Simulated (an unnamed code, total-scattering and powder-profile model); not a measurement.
# Cell from a noisy scan: TiRuSe2S2

Simulated profile: kinematic lines, pseudo-Voigt shape with a Gaussian part from the instrument and a Lorentzian part 0.9λ/(D cos θ) + 4ε tan θ from the sample; no absorption or asymmetry.

Set-up: Cu Kα1+Kα2 X-rays, λ = 1.5406 Å (Kα1); 5° to 45° in steps of 0.013°; instrument width H² = U tan²θ + V tan θ + W with U = 0.0222, V = -0.00593, W = 0.00402 deg²; strongest peak 100000 counts, Poisson noise, background 5 % of it at low angle. The phase is pure TiRuSe2S2. A made-up structure: cell and coordinates come from a PBEsol relaxation of a made-up starting structure. Peaks picked from the smoothed scan:

```csv
2θ (°),height,FWHM (°)
15.104,100.0,0.094
15.957,48.1,0.096
21.550,27.2,0.116
22.511,1.7,0.120
26.244,1.3,0.146
30.424,9.2,0.171
30.858,2.1,0.135
32.221,0.6,0.138
34.833,95.9,0.173
35.137,48.7,0.125
40.629,9.0,0.191
42.011,3.9,0.193
43.386,27.6,0.206
43.897,8.7,0.180
44.424,14.9,0.199
```

Picked widths are read at half the prominence, so those of peaks with close neighbours or at the end of the range are artefacts. Each line has a Kα2 partner, which isn't picked apart here.

**Task.** Index the well-separated peaks and refine the cell.

On monoclinic axes (1/d² = h²a*² + k²b*² + l²c*² + 2hl a*c* cos β*) the peaks free of neighbours at other d are 15.104° = 001, 15.957° = 100, 21.550° = 1 0 -1, 40.629° = 012, 42.011° = 210, 43.386° = 1 1 -2, 43.897° = 2 0 -2, 44.424° = 112. Least squares on the picked positions gives a = 5.5566 Å, b = 3.3951 Å, c = 5.8686 Å, β = 92.48°, r.m.s. 0.0040° in 2θ. The other picked peaks are weak, overlap or lie at the end of the range, and are left out of the fit. Where Kα1 and Kα2 aren't resolved the maximum lies above the Kα1 position, which biases the cell low.

The simulation used a = 5.5581 Å, b = 3.3947 Å, c = 5.8704 Å, β = 92.47° in P2/m, with microstrain 0.001; 21 lines above 0.2 % of the strongest lie in the range and 15 maxima were picked. The fitted edges miss the true ones by up to 0.0018 Å.

In the true structure no condition holds for general hkl: the lattice is primitive. The space group sets no further condition on zones or rows. Absences alone leave P2, Pm and P2/m; intensities must choose among them.

Cost of the run (unnamed code, cell relaxation, PBEsol, TiRuSe2S2, 6 atoms, k-mesh 5×8×5, cutoff 420 eV): 47 s of wall time on 4 threads of Arm Neoverse V1, shared host.

[Logs are printed without paths, hosts, clocks, repeated set-up lines and the standing remarks that a program may print on its own settings, such as how far it seeks lower states.]

[A formula made up here can match a known compound.]
